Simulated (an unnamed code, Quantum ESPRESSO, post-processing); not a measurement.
# Thickness dependence of honeycomb GeS, part 7 of 7

Aim: screening, gap and ionisation potential of honeycomb GeS against the number of layers.

Quantum ESPRESSO 7.5; plane-wave DFT, RPBE, GBRV ultrasoft pseudopotentials made under PBE; geometry by the unnamed code with PAW datasets.

So far. Step 14 (Band structure, 2 layers: no field): Along this path the valence top lies between K and Γ and the conduction bottom between Γ and M. Step 20 (Electrostatic potential, 3 layers): The slope in the vacuum is 0.100 eV/Å for an applied 0.10 V/Å, as it should be.

### Step 21. Band structure, 3 layers: no field

Input file n3.f0.bands.in:

```
&control
  prefix = 'n3.f0.bands'
  outdir = './out'
  pseudo_dir = './pseudo'
  calculation = 'bands'
  tefield = .true.
  dipfield = .true.
/
&system
  ibrav = 0
  nat = 6
  ntyp = 2
  ecutwfc = 40
  ecutrho = 200
  input_dft = 'rpbe'
  occupations = 'smearing'
  smearing = 'fd'
  degauss = 0.004
  edir = 3
  emaxpos = 0.97
  eopreg = 0.04
  eamp = 0.0
  nbnd = 34
/
&electrons
  conv_thr = 1e-07
  mixing_beta = 0.4
  electron_maxstep = 120
  mixing_mode = 'local-TF'
/
ATOMIC_SPECIES
  S   32.0600  s_pbe_v1.4.uspp.F.UPF
  Ge  72.6300  ge_pbe_v1.4.uspp.F.UPF
CELL_PARAMETERS angstrom
  3.47217682838789 -0.00000000000000 0.00000000000000
  -1.73608841419394 3.00699333981559 -0.00000000000000
  0.00000000000000 -0.00000000000000 27.68000000000000
ATOMIC_POSITIONS crystal
  S   0.666666666667 0.333333333333 0.288504924475
  Ge  0.333333333333 0.666666666667 0.337776512863
  S   0.333333333333 0.666666666667 0.475245174228
  Ge  0.666666666667 0.333333333333 0.524552997971
  S   0.666666666667 0.333333333333 0.662326305326
  Ge  0.333333333333 0.666666666667 0.711594085138
K_POINTS crystal_b
4
  0.0000000000 0.0000000000 0.0000000000 12
  0.5000000000 0.0000000000 0.0000000000 12
  0.3333333333 0.3333333333 0.0000000000 12
  0.0000000000 0.0000000000 0.0000000000 1
```

Launch:

```sh
> cp -r out/n3.f0.save out/n3.f0.bands.save
> cp out/n3.f0.xml out/n3.f0.bands.xml
> OMP_NUM_THREADS=1 mpirun -n 4 pw.x -nk 4 -in n3.f0.bands.in > n3.f0.bands.out
```

The program printed:

```text
[banner, memory and clock lines left out]
Program PWSCF v.7.5 starts

          URL

     Presently no symmetry can be used with electric field

     IMPORTANT: XC functional enforced from input :
     Exchange-correlation= RPBE
                           (   1   4  44   4   0   0   0)
     Any further DFT definition will be discarded
     Please, verify this is what you really want

     Atomic positions and unit cell read from directory:
     ./out/n3.f0.bands.save/

     G-vector sticks info

     bravais-lattice index     =            0
     lattice parameter (alat)  =       6.5615  a.u.
     unit-cell volume          =    1950.2801 (a.u.)^3
     number of atoms/cell      =            6
     number of atomic types    =            2
     number of electrons       =        60.00
     number of Kohn-Sham states=           34
     kinetic-energy cutoff     =      40.0000  Ry
     charge density cutoff     =     200.0000  Ry
     Exchange-correlation= RPBE
                           (   1   4  44   4   0   0   0)

     celldm(1)=   6.561463  celldm(2)=   0.000000  celldm(3)=   0.000000
     celldm(4)=   0.000000  celldm(5)=   0.000000  celldm(6)=   0.000000

     crystal axes: (cart. coord. in units of alat)
               a(1) = (   1.000000  -0.000000   0.000000 )
               a(2) = (  -0.500000   0.866025  -0.000000 )
               a(3) = (   0.000000  -0.000000   7.971944 )

     reciprocal axes: (cart. coord. in units 2 pi/alat)
               b(1) = (  1.000000  0.577350  0.000000 )
               b(2) = (  0.000000  1.154701  0.000000 )
               b(3) = (  0.000000  0.000000  0.125440 )

     PseudoPot. # 1 for S  read from file:
     ./pseudo/s_pbe_v1.4.uspp.F.UPF
     Pseudo is Ultrasoft + core correction, Zval =  6.0
     Generated by new atomic code, or converted to UPF format
     Using radial grid of  907 points,  6 beta functions with:
                l(1) =   0
                l(2) =   0
                l(3) =   1
                l(4) =   1
                l(5) =   2
                l(6) =   2
     Q(r) pseudized with  8 coefficients,  rinner =    1.300   1.300   1.300
                                                       1.300   1.300

     PseudoPot. # 2 for Ge read from file:
     ./pseudo/ge_pbe_v1.4.uspp.F.UPF
     Pseudo is Ultrasoft + core correction, Zval = 14.0
     Generated by new atomic code, or converted to UPF format
     Using radial grid of  873 points,  6 beta functions with:
                l(1) =   0
                l(2) =   0
                l(3) =   1
                l(4) =   1
                l(5) =   2
                l(6) =   2
     Q(r) pseudized with  8 coefficients,  rinner =    1.400   1.400   1.400
                                                       1.400   1.400

     atomic species   valence    mass     pseudopotential
     S                 6.00    32.06000     S ( 1.00)
     Ge               14.00    72.63000     Ge( 1.00)

     No symmetry found

   Cartesian axes

     site n.     atom                  positions (alat units)
         1        S      tau(   1) = (   0.5000000   0.2886751   2.2999452  )
         2        Ge     tau(   2) = (  -0.0000000   0.5773503   2.6927355  )
         3        S      tau(   3) = (  -0.0000000   0.5773503   3.7886280  )
         4        Ge     tau(   4) = (   0.5000000   0.2886751   4.1817072  )
         5        S      tau(   5) = (   0.5000000   0.2886751   5.2800284  )
         6        Ge     tau(   6) = (  -0.0000000   0.5773503   5.6727884  )

     number of k points=    37  Fermi-Dirac smearing, width (Ry)=  0.0040
                       cart. coord. in units 2pi/alat
        k(    1) = (   0.0000000   0.0000000   0.0000000), wk =   0.0540541
        k(    2) = (   0.0416667   0.0240563   0.0000000), wk =   0.0540541
        k(    3) = (   0.0833333   0.0481125   0.0000000), wk =   0.0540541
        k(    4) = (   0.1250000   0.0721688   0.0000000), wk =   0.0540541
        k(    5) = (   0.1666667   0.0962250   0.0000000), wk =   0.0540541
        k(    6) = (   0.2083333   0.1202813   0.0000000), wk =   0.0540541
        k(    7) = (   0.2500000   0.1443376   0.0000000), wk =   0.0540541
        k(    8) = (   0.2916667   0.1683938   0.0000000), wk =   0.0540541
        k(    9) = (   0.3333333   0.1924501   0.0000000), wk =   0.0540541
        k(   10) = (   0.3750000   0.2165064   0.0000000), wk =   0.0540541
        k(   11) = (   0.4166667   0.2405626   0.0000000), wk =   0.0540541
        k(   12) = (   0.4583333   0.2646189   0.0000000), wk =   0.0540541
        k(   13) = (   0.5000000   0.2886751   0.0000000), wk =   0.0540541
        k(   14) = (   0.4861111   0.3127314   0.0000000), wk =   0.0540541
        k(   15) = (   0.4722222   0.3367877   0.0000000), wk =   0.0540541
        k(   16) = (   0.4583333   0.3608439   0.0000000), wk =   0.0540541
        k(   17) = (   0.4444444   0.3849002   0.0000000), wk =   0.0540541
        k(   18) = (   0.4305556   0.4089564   0.0000000), wk =   0.0540541
        k(   19) = (   0.4166667   0.4330127   0.0000000), wk =   0.0540541
        k(   20) = (   0.4027778   0.4570690   0.0000000), wk =   0.0540541
        k(   21) = (   0.3888889   0.4811252   0.0000000), wk =   0.0540541
        k(   22) = (   0.3750000   0.5051815   0.0000000), wk =   0.0540541
        k(   23) = (   0.3611111   0.5292377   0.0000000), wk =   0.0540541
        k(   24) = (   0.3472222   0.5532940   0.0000000), wk =   0.0540541
        k(   25) = (   0.3333333   0.5773503   0.0000000), wk =   0.0540541
        k(   26) = (   0.3055556   0.5292377   0.0000000), wk =   0.0540541
        k(   27) = (   0.2777778   0.4811252   0.0000000), wk =   0.0540541
        k(   28) = (   0.2500000   0.4330127   0.0000000), wk =   0.0540541
        k(   29) = (   0.2222222   0.3849002   0.0000000), wk =   0.0540541
        k(   30) = (   0.1944444   0.3367877   0.0000000), wk =   0.0540541
        k(   31) = (   0.1666667   0.2886751   0.0000000), wk =   0.0540541
        k(   32) = (   0.1388889   0.2405626   0.0000000), wk =   0.0540541
        k(   33) = (   0.1111111   0.1924501   0.0000000), wk =   0.0540541
        k(   34) = (   0.0833333   0.1443376   0.0000000), wk =   0.0540541
        k(   35) = (   0.0555556   0.0962250   0.0000000), wk =   0.0540541
        k(   36) = (   0.0277778   0.0481125   0.0000000), wk =   0.0540541
        k(   37) = (   0.0000000   0.0000000   0.0000000), wk =   0.0540541

     Dense  grid:    93217 G-vectors     FFT dimensions: (  30,  30, 240)

     Smooth grid:    66697 G-vectors     FFT dimensions: (  27,  27, 216)

     The potential is recalculated from file :
     ./out/n3.f0.bands.save/charge-density

[...]
3.0370   3.2274

          k = 0.4306 0.4090 0.0000 (  8286 PWs)   bands (ev):

   -24.9000 -24.8736 -24.8452 -24.8355 -24.8049 -24.1700 -24.1436 -24.1170
   -24.1073 -24.0774 -23.4328 -23.4064 -23.3787 -23.3690 -23.3386 -13.0276
   -12.2901 -11.5389  -8.5963  -7.8686  -7.1244  -4.5474  -3.8340  -3.6684
    -3.0749  -2.9305  -2.1739  -2.1263  -1.3771  -0.5988   1.6356   2.3377
     3.1024   3.4446

          k = 0.4167 0.4330 0.0000 (  8296 PWs)   bands (ev):

   -24.8987 -24.8747 -24.8447 -24.8361 -24.8049 -24.1687 -24.1447 -24.1165
   -24.1080 -24.0773 -23.4314 -23.4074 -23.3782 -23.3697 -23.3386 -12.9912
   -12.2537 -11.5024  -8.5762  -7.8485  -7.1045  -4.6878  -3.9659  -3.7336
    -3.2108  -2.9993  -2.2225  -2.0980  -1.3505  -0.5759   1.6355   2.3516
     3.1207   3.5542

          k = 0.4028 0.4571 0.0000 (  8300 PWs)   bands (ev):

   -24.8973 -24.8759 -24.8442 -24.8369 -24.8048 -24.1672 -24.1458 -24.1160
   -24.1087 -24.0773 -23.4300 -23.4086 -23.3777 -23.3704 -23.3385 -12.9523
   -12.2149 -11.4635  -8.5579  -7.8302  -7.0865  -4.8538  -4.1251  -3.7506
    -3.3730  -3.0178  -2.2282  -2.0748  -1.3293  -0.5586   1.5909   2.3172
     3.0922   3.4908

          k = 0.3889 0.4811 0.0000 (  8304 PWs)   bands (ev):

   -24.8958 -24.8770 -24.8436 -24.8376 -24.8047 -24.1658 -24.1469 -24.1154
   -24.1094 -24.0772 -23.4286 -23.4097 -23.3771 -23.3711 -23.3384 -12.9134
   -12.1759 -11.4245  -8.5435  -7.8159  -7.0724  -5.0188  -4.2871  -3.7349
    -3.5367  -3.0034  -2.2079  -2.0583  -1.3151  -0.5486   1.5178   2.2504
     3.0305   3.4579

          k = 0.3750 0.5052 0.0000 (  8298 PWs)   bands (ev):

   -24.8945 -24.8781 -24.8430 -24.8384 -24.8047 -24.1645 -24.1480 -24.1148
   -24.1102 -24.0771 -23.4273 -23.4108 -23.3765 -23.3719 -23.3384 -12.8772
   -12.1397 -11.3882  -8.5348  -7.8071  -7.0639  -5.1626  -4.4296  -3.7034
    -3.6798  -2.9735  -2.1752  -2.0497  -1.3087  -0.5468   1.4357   2.1721
     2.9561   3.4562

          k = 0.3611 0.5292 0.0000 (  8294 PWs)   bands (ev):

   -24.8935 -24.8789 -24.8424 -24.8391 -24.8046 -24.1635 -24.1488 -24.1141
   -24.1109 -24.0771 -23.4262 -23.4116 -23.3759 -23.3726 -23.3383 -12.8469
   -12.1093 -11.3578  -8.5319  -7.8042  -7.0612  -5.2720  -4.5384  -3.7890
    -3.6685  -2.9405  -2.1408  -2.0485  -1.3095  -0.5522   1.3628   2.1018
     2.8883   3.4749

          k = 0.3472 0.5533 0.0000 (  8316 PWs)   bands (ev):

   -24.8928 -24.8795 -24.8418 -24.8397 -24.8045 -24.1628 -24.1494 -24.1136
   -24.1116 -24.0770 -23.4256 -23.4122 -23.3753 -23.3733 -23.3383 -12.8260
   -12.0885 -11.3369  -8.5331  -7.8054  -7.0625  -5.3395  -4.6057  -3.8563
    -3.6405  -2.9143  -2.1139  -2.0520  -1.3145  -0.5607   1.3133   2.0539
     2.8419   3.4995

          k = 0.3333 0.5774 0.0000 (  8352 PWs)   bands (ev):

   -24.8926 -24.8796 -24.8416 -24.8400 -24.8045 -24.1626 -24.1496 -24.1133
   -24.1119 -24.0770 -23.4253 -23.4124 -23.3751 -23.3736 -23.3382 -12.8183
   -12.0807 -11.3291  -8.5347  -7.8069  -7.0642  -5.3621  -4.6282  -3.8788
    -3.6292  -2.9038  -2.1031  -2.0548  -1.3177  -0.5655   1.2958   2.0369
     2.8256   3.5120

          k = 0.3056 0.5292 0.0000 (  8320 PWs)   bands (ev):

   -24.8933 -24.8791 -24.8422 -24.8392 -24.8046 -24.1633 -24.1491 -24.1140
   -24.1110 -24.0771 -23.4261 -23.4119 -23.3758 -23.3727 -23.3383 -12.8551
   -12.1176 -11.3660  -8.5161  -7.7884  -7.0454  -5.2767  -4.5430  -3.7936
    -3.6864  -2.9571  -2.1572  -2.0294  -1.2898  -0.5306   1.3659   2.1039
     2.8894   3.4392

          k = 0.2778 0.4811 0.0000 (  8315 PWs)   bands (ev):

   -24.8948 -24.8783 -24.8430 -24.8379 -24.8050 -24.1648 -24.1482 -24.1147
   -24.1098 -24.0775 -23.4275 -23.4110 -23.3765 -23.3715 -23.3387 -12.9737
   -12.2362 -11.4850  -8.4319  -7.7048  -6.9609  -5.0432  -4.3095  -3.8556
    -3.5603  -3.1190  -2.3208  -1.9334  -1.1855  -0.4111   1.5545   2.2773
     3.0419   3.2747

          k = 0.2500 0.4330 0.0000 (  8331 PWs)   bands (ev):

   -24.8962 -24.8779 -24.8432 -24.8367 -24.8058 -24.1662 -24.1478 -24.1150
   -24.1085 -24.0783 -23.4290 -23.4106 -23.3767 -23.3702 -23.3395 -13.1698
   -12.4325 -11.6816  -8.2632  -7.5371  -6.7919  -4.6991  -4.0821  -3.9651
    -3.3411  -3.2160  -2.5458  -1.7833  -1.0227  -0.2336   1.7983   2.4701
     3.0919   3.2962

          k = 0.2222 0.3849 0.0000 (  8345 PWs)   bands (ev):

   -24.8972 -24.8783 -24.8428 -24.8355 -24.8071 -24.1672 -24.1483 -24.1146
   -24.1074 -24.0796 -23.4300 -23.4111 -23.3763 -23.3691 -23.3408 -13.4211
   -12.6839 -11.9334  -8.0286  -7.3043  -6.5568  -4.2915  -4.2743  -3.5532
    -3.5362  -2.7977  -2.7525  -1.6307  -0.8517  -0.0468   1.9864   2.5934
     3.2094   3.3765

          k = 0.1944 0.3368 0.0000 (  8353 PWs)   bands (ev):

   -24.8977 -24.8797 -24.8417 -24.8345 -24.8088 -24.1677 -24.1496 -24.1135
   -24.1063 -24.0813 -23.4305 -23.4124 -23.3752 -23.3680 -23.3426 -13.6988
   -12.9618 -12.2116  -7.7780  -7.0558  -6.3045  -4.3940  -3.8146  -3.6525
    -3.0799  -2.8697  -2.3311  -1.5227  -0.7164   0.1088   2.0503   2.7147
     3.4138   3.4670

          k = 0.1667 0.2887 0.0000 (  8325 PWs)   bands (ev):

   -24.8977 -24.8818 -24.8401 -24.8335 -24.8109 -24.1676 -24.1517 -24.1120
   -24.1054 -24.0834 -23.4304 -23.4145 -23.3737 -23.3671 -23.3446 -13.9771
   -13.2403 -12.4904  -7.5757  -6.8546  -6.0970  -4.3363  -3.5966  -3.3368
    -2.8231  -2.6016  -1.8529  -1.4838  -0.6421   0.2096   2.0915   2.8198
     3.5573   3.6774

          k = 0.1389 0.2406 0.0000 (  8345 PWs)   bands (ev):

   -24.8973 -24.8845 -24.8382 -24.8327 -24.8132 -24.1672 -24.1544 -24.1100
   -24.1046 -24.0856 -23.4300 -23.4172 -23.3717 -23.3663 -23.3469 -14.2364
   -13.4997 -12.7500  -7.4676  -6.7444  -5.9787  -4.0774  -3.3395  -2.8786
    -2.5738  -2.1428  -1.5106  -1.3938  -0.6312   0.2508   2.1836   2.9344
     3.6785   3.8526

          k = 0.1111 0.1925 0.0000 (  8355 PWs)   bands (ev):

   -24.8966 -24.8874 -24.8361 -24.8321 -24.8154 -24.1665 -24.1573 -24.1079
   -24.1040 -24.0878 -23.4294 -23.4201 -23.3696 -23.3656 -23.3491 -14.4627
   -13.7260 -12.9766  -7.4498  -6.7226  -5.9491  -3.6363  -2.8994  -2.4731
    -2.1382  -1.7370  -1.5783  -0.9877  -0.6676   0.2436   2.3164   3.0742
     3.7262   3.8547

          k = 0.0833 0.1443 0.0000 (  8383 PWs)   bands (ev):

   -24.8959 -24.8902 -24.8341 -24.8316 -24.8173 -24.1658 -24.1601 -24.1059
   -24.1035 -24.0898 -23.4286 -23.4229 -23.3676 -23.3651 -23.3511 -14.6466
   -13.9099 -13.1606  -7.4842  -6.7532  -5.9738  -3.0774  -2.3404  -2.1475
    -1.6641  -1.5761  -1.4101  -0.7281  -0.6606   0.2067   2.3915   3.1707
     3.6632   3.9347

          k = 0.0556 0.0962 0.0000 (  8417 PWs)   bands (ev):

   -24.8952 -24.8925 -24.8324 -24.8312 -24.8189 -24.1651 -24.1624 -24.1043
   -24.1031 -24.0913 -23.4280 -23.4253 -23.3660 -23.3648 -23.3526 -14.7817
   -14.0451 -13.2959  -7.5326  -6.7990  -6.0158  -2.4920  -1.9164  -1.7657
    -1.7172  -1.1788  -0.9882  -0.7884  -0.4295   0.1574   2.2584   3.1211
     3.7071   3.8675

          k = 0.0278 0.0481 0.0000 (  8425 PWs)   bands (ev):

   -24.8948 -24.8941 -24.8313 -24.8310 -24.8198 -24.1647 -24.1640 -24.1032
   -24.1029 -24.0923 -23.4275 -23.4268 -23.3649 -23.3646 -23.3536 -14.8643
   -14.1277 -13.3785  -7.5702  -6.8350  -6.0498  -2.0190  -1.7812  -1.7703
    -1.2493  -1.0434  -0.8512  -0.4793  -0.2940   0.1026   1.9895   2.8920
     3.6388   3.8499

          k = 0.0000 0.0000 0.0000 (  8421 PWs)   bands (ev):

   -24.8946 -24.8946 -24.8309 -24.8309 -24.8202 -24.1645 -24.1645 -24.1028
   -24.1028 -24.0926 -23.4273 -23.4273 -23.3645 -23.3645 -23.3539 -14.8920
   -14.1554 -13.4062  -7.5840  -6.8484  -6.0625  -1.8696  -1.7370  -1.7370
    -0.9992  -0.9992  -0.9186  -0.2497  -0.2497   0.0581   1.8491   2.7572
     3.5051   3.9316

     XML data file, pseudopotentials, collected wavefunctions

Note: The following floating-point exceptions are signalling: IEEE_UNDERFLOW_FLAG
Note: The following floating-point exceptions are signalling: IEEE_UNDERFLOW_FLAG
Note: The following floating-point exceptions are signalling: IEEE_UNDERFLOW_FLAG
Note: The following floating-point exceptions are signalling: IEEE_UNDERFLOW_FLAG
[key lines of the parts left out:]
Dipole field          0.0015 Ry au,
```

This step gave:

| Property | Result |
| --- | --- |
| dipole along the normal | 0.1266 e·Å |
| valence top, on the run's zero | 0.2508 eV |
| conduction bottom, on the run's zero | 1.169 eV |
| gap by band count | 0.9178 eV |

Band numbers count within the set of bands kept for display. The electronic bands at the labelled points (eV, zero at the highest filled level of the SCF mesh; v1 is the highest filled band, c1 the lowest empty one):

```tsv
point	v4	v3	v2	v1	c1	c2	c3	c4
Γ	-1.16	-0.50	-0.50	-0.19	1.60	2.51	3.26	3.69
halfway	-1.78	-1.29	-0.92	-0.04	1.34	2.11	2.87	3.55
M	-2.51	-1.89	-1.75	-0.96	1.02	1.72	2.47	2.58
halfway	-2.47	-2.34	-1.60	-0.82	1.39	2.11	2.87	3.31
K	-2.35	-2.30	-1.56	-0.81	1.05	1.79	2.58	3.27
halfway	-2.10	-1.73	-0.89	-0.04	1.85	2.57	3.31	3.43
Γ	-1.16	-0.50	-0.50	-0.19	1.60	2.51	3.26	3.69
```

Along this path the valence top lies between K and Γ and the conduction bottom between Γ and M.

### Step 22. Polarisability from the dipole between 0 and 0.1 V/A, 3 layers

Read from the output:

| Quantity | Value |
| --- | --- |
| change of slope in the vacuum | 0.09996 eV/Å |
| polarisability a cell | 9.600 Å³ |
| sheet polarisability 4πα/A | 11.55 Å |

Table of change of the potential energy, second field less first by z:

z (Å), change of the potential energy, second field less first (eV) and a bar from the least value:
```
        0     -0.420 #######
        1     -0.723 
        2     -0.623 ##
        3     -0.523 ####
        4     -0.424 #######
        5     -0.324 #########
        6     -0.228 ###########
        7     -0.154 #############
        8     -0.130 #############
        9     -0.129 #############
       10     -0.123 #############
       11     -0.088 ##############
       12     -0.028 ################
       13     -0.001 ################
       14      0.000 ################
       15      0.004 ################
       16      0.032 #################
       17      0.092 ##################
       18      0.126 ###################
       19      0.129 ###################
       20      0.132 ###################
       21      0.155 ####################
       22      0.228 #####################
       23      0.323 #######################
       24      0.422 ##########################
       25      0.522 ############################
       26      0.622 ##############################
       27      0.502 ###########################
```

### Step 23. The series side by side

All levels:

```tsv
level	sheet polarisability (Å)	gap without a field (eV)	vacuum over the valence top of the mesh (eV)
1 layer	3.757	2.551	5.732
2 layers	7.654	1.669	4.899
3 layers	11.55	0.9178	4.146
```

### Step 24. Worked from the printed numbers

From 2 to 3 layers, over the growth of the distance between the outermost mean planes: (11.554 − 7.654) Å / 5.175 Å = 0.754 = 1 − 1/ε, so ε = 4.1.

### Step 25. Summary of results

```json
{
 "4πα/A of 1 layer": "3.76 Å",
 "gap along the path, 1 layer": "2.55 eV",
 "Kohn-Sham ionisation potential, 1 layer": "5.73 eV",
 "4πα/A of 2 layers": "7.65 Å",
 "gap along the path, 2 layers": "1.67 eV",
 "Kohn-Sham ionisation potential, 2 layers": "4.89 eV",
 "4πα/A of 3 layers": "11.55 Å",
 "gap along the path, 3 layers": "0.92 eV",
 "Kohn-Sham ionisation potential, 3 layers": "4.14 eV"
}
```

In words: The sheet polarisability 4πα/A grows as 3.76, 7.65 and 11.55 Å for 1, 2 and 3 layers (RPBE, GBRV ultrasoft (made under PBE)). The last layer adds 5.18 Å between the outermost mean planes and 3.90 Å of 4πα/A; 1 − 1/ε = 0.754 gives ε = 4.1 along the normal for the stacked crystal at this spacing. The gap runs 2.55, 1.67 and 0.92 eV, falling with each layer: the layers are polar, and their steps add up and stagger the bands. The single layer was relaxed under plain PBE (a = 3.491 Å), the stacks with a dispersion correction (a = 3.472 Å for two layers), so the first step mixes stacking with a strain of -0.5 %. The nearest atoms of neighbouring layers lie 3.81 Å apart. One stacking was chosen. The ions are clamped in the field. Semilocal gaps are too small and shrink less with thickness than quasiparticle gaps, which also feel the screening by neighbours. Spin-orbit coupling is left out; depending on the atoms that carry the levels of interest, it can split and shift them by some tens of meV.

[Logs are printed without paths, hosts, clocks, repeated set-up lines and the standing remarks that a program may print on its own settings, such as how far it seeks lower states.]

[Hosts, paths, dates, database ids (printed as entryN), source tags and the programs' standing remarks are cut or masked in the printed files.]

[Maps of the electrostatic potential energy from the unnamed code leave out the sawtooth potential of an applied field or a dipole correction, so their vacuum need not be flat; planar profiles and work functions include it.]
